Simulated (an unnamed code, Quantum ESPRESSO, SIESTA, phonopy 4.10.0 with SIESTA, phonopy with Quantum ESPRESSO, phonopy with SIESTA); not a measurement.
# BaNb (Pm-3m): converging finite-displacement phonons, part 3 of 3

Aim: how the phonons of BaNb (Pm-3m) from displaced cells move with one setting.

Quantum ESPRESSO 7.5; DFT PBEsol, plane waves, GBRV ultrasoft pseudopotentials (first level; the others are named where they enter).

So far, highest optical zone-centre mode (no LO-TO term) (cm⁻¹): step 5 (force constants by phonopy, Quantum ESPRESSO PBEsol (own cell)) 136; step 7 (force constants by phonopy, basis TZP) 198; step 10 (from forces to phonons, basis SZ) 214; step 13 (from forces to phonons, basis SZP) 198; step 16 (force constants by phonopy, basis DZ) 192.

The structure was built from a prototype and need not be the compound's stable phase.

### Step 18. Displaced cells, basis DZP

Strictly confined atomic orbitals (DZP) keep the basis small; forces then carry an error of the basis and a ripple from the real-space grid.

This step: DFT PBEsol, numerical atomic orbitals (DZP), PseudoDojo norm-conserving pseudopotentials converted to PSML (SIESTA 5.4.2).

File forces.py:

```python
import os
import numpy as np
from ase.io import read, write
from ase.units import Rydberg
from ase.calculators.siesta import Siesta
from ase.calculators.siesta.parameters import Species
from glob import glob

def calculator(label):
    return Siesta(label='siesta', directory=label, command='mpirun -n 4 siesta < PREFIX.fdf > PREFIX.out', xc='PBEsol', basis_set='DZP',
                  energy_shift=0.02 * Rydberg, mesh_cutoff=800 * Rydberg, spin='non-polarized', pseudo_path=os.path.abspath('pseudo'), symlink_pseudos=True,
                  species=[Species(symbol=e, basis_set='DZP', pseudopotential=e + '.psml') for e in ['Ba', 'Nb']],
                  fdf_arguments={'kgrid.MonkhorstPack': ['12 0 0 0.0', '0 12 0 0.0', '0 0 12 0.0'], 'SCF.DM.Tolerance': 1e-6, 'MaxSCFIterations': 200, 'SCF.MustConverge': True,
                                 'ElectronicTemperature': '0.1 eV', 'SCF.Mixer.Weight': 0.2, 'SCF.Mixer.History': 8, 'Diag.ParallelOverK': True,
                                 'Grid.CellSampling': ['0.5 0.5 0.0', '0.5 0.0 0.5', '0.0 0.5 0.5']})

forces = []
for name in sorted(glob('POSCAR-*')):
    atoms = read(name, format='vasp')
    atoms.calc = calculator(name.replace('POSCAR', 'disp'))
    forces.append(atoms.get_forces())
    print(name, 'energy', round(atoms.get_potential_energy(), 6), 'eV  largest force', round(float(abs(forces[-1]).max()), 5), 'eV/A', flush=True)
np.save('forces.npy', np.array(forces))
```

File POSCAR:

```
Ba Nb
 1.0000000000000000
     3.7215951000000009    0.0000000000000000    0.0000000000000000
     0.0000000000000000    3.7215951000000009    0.0000000000000000
     0.0000000000000000    0.0000000000000000    3.7215951000000009
 Ba  Nb 
   1   1
Direct
  0.0000000000000000  0.0000000000000000  0.0000000000000000
  0.5000000000000000  0.5000000000000000  0.5000000000000000
```

File displace.py:

```python
import phonopy
from phonopy.interface.calculator import read_crystal_structure, write_supercells_with_displacements

cell, info = read_crystal_structure('POSCAR', interface_mode='vasp')
ph = phonopy.Phonopy(cell, supercell_matrix=[1, 1, 1], primitive_matrix='P')
ph.generate_displacements(distance=0.02)
write_supercells_with_displacements('vasp', ph.supercell, ph.supercells_with_displacements)
ph.save('phonopy_disp.yaml')
print(len(ph.supercells_with_displacements), 'displaced supercells of', len(ph.supercell), 'atoms')
```

The run is started by

```bash
python displace.py
python forces.py
```

The log of the run:

```text
POSCAR-001 energy -2449.107359 eV  largest force 0.15032 eV/A
POSCAR-002 energy -2449.107363 eV  largest force 0.15084 eV/A
```

The largest force component is 0.15 eV/Å.

### Step 19. Force constants by phonopy, basis DZP

File phonons.py:

```python
import numpy as np
import phonopy

ph = phonopy.load('phonopy_disp.yaml', produce_fc=False, is_nac=False)
f = np.load('forces.npy')
ph.forces = f - f.mean(axis=1, keepdims=True)
ph.produce_force_constants()
ph.symmetrize_force_constants()
ph.run_qpoints([[0, 0, 0]])
print('THz', np.round(ph.qpoints.frequencies[0], 3))
ph.set_irreps([0, 0, 0], degeneracy_tolerance=0.05)
ph.show_irreps()
```

The run is started by

```bash
python phonons.py
```

The log of the run:

```text
THz [-0.    -0.     0.     5.759  5.759  5.759]

-------------------------------
  Irreducible representations
-------------------------------
q-point: [0. 0. 0.]
Point group: m-3m
Point group at q-point: m-3m

Original rotation matrices:

     1         2         3         4         5         6
 --------  --------  --------  --------  --------  --------
  1  0  0  -1  0  0   0 -1  0   0  1  0  -1  0  0   1  0  0
  0  1  0   0 -1  0   1  0  0  -1  0  0   0 -1  0   0  1  0
  0  0  1   0  0 -1   0  0  1   0  0 -1   0  0  1   0  0 -1

     7         8         9        10        11        12
 --------  --------  --------  --------  --------  --------
[...]
13        14        15        16        17        18
 --------  --------  --------  --------  --------  --------
[...]
37        38        39        40        41        42
[...]
43        44        45        46        47        48
[...]
Transformation matrix:

 1.000  0.000  0.000
 0.000  1.000  0.000
 0.000  0.000  1.000

[...]
C4        S4       C4^2       sgh       C2        sgd
[...]
C4^2       sgh       C2        sgd       C3        S6
[...]
C2        sgd       C3        S6        C4        S4
[...]
C3        S6        C2        sgd       C3        S6
[...]
C4        S4        C3        S6        C4        S4
[...]
C3        S6        C2        sgd       C3        S6
 --------  --------  --------  --------  --------  --------
[...]
C2        sgd       C3        S6        C4        S4
 --------  --------  --------  --------  --------  --------
[...]
0  0 -1   0  0  1   0  0 -1   0  0  1   0  0 -1   0  0  1
  0 -1  0   0  1  0  -1  0  0   1  0  0   0  1  0   0 -1  0

Character table:

  1 (  -0.000): T1u
    ( 3,   0.0) ( 3, 180.0) ( 1,   0.0) ( 1, 180.0) ( 1, 180.0) ( 1,   0.0)
    ( 1,   0.0) ( 1, 180.0) ( 1, 180.0) ( 1,   0.0) ( 1, 180.0) ( 1,   0.0)
    ( 1, 180.0) ( 1,   0.0) ( 1, 180.0) ( 1,   0.0) ( 0,   0.0) ( 0,   0.0)
[...]
4 (   5.759): T1u
[...]
( 0,   0.0) ( 0,   0.0) ( 1, 180.0) ( 1,   0.0) ( 0,   0.0) ( 0,   0.0)
    ( 1, 180.0) ( 1,   0.0) ( 0,   0.0) ( 0,   0.0) ( 1,   0.0) ( 1, 180.0)
```

The highest optical mode goes from 136 cm⁻¹ in the first run to 192 cm⁻¹ in the same cell.

### Step 20. The two compared: Quantum ESPRESSO PBEsol GBRV ultrasoft 40 (own cell) and SIESTA PBEsol DZP

Numbers from this step:

```yaml
root_mean_square_difference: 56.61 cm⁻¹
largest_difference: 56.61 cm⁻¹
```

Optical modes, paired by symmetry label. Frequencies side by side, by row:

| q (reciprocal lattice) | mode | Quantum ESPRESSO PBEsol GBRV ultrasoft 40 (own cell) (cm⁻¹) | SIESTA PBEsol DZP (cm⁻¹) |
| --- | --- | --- | --- |
| 0 0 0 | 4 | 135.5 | 192.1 |
| 0 0 0 | 5 | 135.5 | 192.1 |
| 0 0 0 | 6 | 135.5 | 192.1 |

The largest difference on the solved modes is 56.6 cm⁻¹, 42 % of the first level's highest frequency, on a mode that goes from 136 to 192 cm⁻¹.

### Step 21. All levels side by side

Results are set side by side.

Optical modes at the zone centre, no LO-TO term. Levels:

| level | volume (Å³/atom) | highest (cm⁻¹) | median (cm⁻¹) | lowest optical (cm⁻¹) | imaginary modes |
| --- | --- | --- | --- | --- | --- |
| Quantum ESPRESSO PBEsol GBRV ultrasoft 40 (own cell) | 25.77 | 135.5 | 135.5 | 135.5 | 0 |
| SIESTA PBEsol TZP | 25.77 | 198.5 | 198.5 | 198.5 | 0 |
| SIESTA PBEsol SZ | 25.77 | 213.6 | 213.6 | 213.6 | 0 |
| SIESTA PBEsol SZP | 25.77 | 197.9 | 197.9 | 197.9 | 0 |
| SIESTA PBEsol DZ | 25.77 | 192 | 192 | 192 | 0 |
| SIESTA PBEsol DZP | 25.77 | 192.1 | 192.1 | 192.1 | 0 |

The highest mode spans 135.5 to 213.6 cm⁻¹ over the rows.

### Step 22. Results

```json
{
  "space group after relaxation": "Pm-3m",
  "highest and lowest optical mode, Quantum ESPRESSO PBEsol GBRV ultrasoft 40 (own cell)": "136 and 136 cm⁻¹",
  "highest and lowest optical mode, SIESTA PBEsol TZP": "198 and 198 cm⁻¹",
  "highest and lowest optical mode, SIESTA PBEsol SZ": "214 and 214 cm⁻¹",
  "highest and lowest optical mode, SIESTA PBEsol SZP": "198 and 198 cm⁻¹",
  "highest and lowest optical mode, SIESTA PBEsol DZ": "192 and 192 cm⁻¹",
  "highest and lowest optical mode, SIESTA PBEsol DZP": "192 and 192 cm⁻¹",
  "highest optical zone-centre mode (no LO-TO term) (first level)": "135.5 cm⁻¹"
}
```

**Reading.** Beside SIESTA PBEsol TZP, SIESTA PBEsol SZP holds all modes within the tolerance of 1 cm⁻¹, while SIESTA PBEsol SZ moves one by 15.1 cm⁻¹. Against the plane-wave reference SIESTA PBEsol TZP misses by 46 % of its highest frequency (root mean square), an offset that the series doesn't resolve (program, basis, potentials). With Quantum ESPRESSO PBEsol the optical modes of BaNb at the zone centre lie at 136 cm⁻¹, so it is stable at Γ. No row of the table has an imaginary mode at the zone centre; other wavevectors were not solved. All members share one cell. These are harmonic frequencies at zero temperature: anharmonic shifts and linewidths and thermal expansion are left out. Spin-orbit coupling is left out, which can matter for the heavy elements here. In a metal the frequencies hang on the k mesh and the smearing, most of all near Kohn anomalies. The runs are without spin polarisation, although the cell has an odd electron count or an open d or f shell, so a magnetic state was not tested. The unnamed code's run uses PAW files made for PBE under another functional. The structure is a hypothetical one, built on a prototype. The electrons are smeared by 0.1 eV in the forces, which acts like an electron temperature; in a metal or semimetal, modes can move by several per cent with it and with the k mesh.

[Host names and launcher messages were left out of these logs when they were recorded.]

[Logs are printed without paths, hosts, clocks, repeated set-up lines and the standing remarks that a program may print on its own settings, such as how far it seeks lower states.]

[Hosts, paths, dates, database ids (printed as entryN), source tags and the programs' standing remarks are cut or masked in the printed files.]
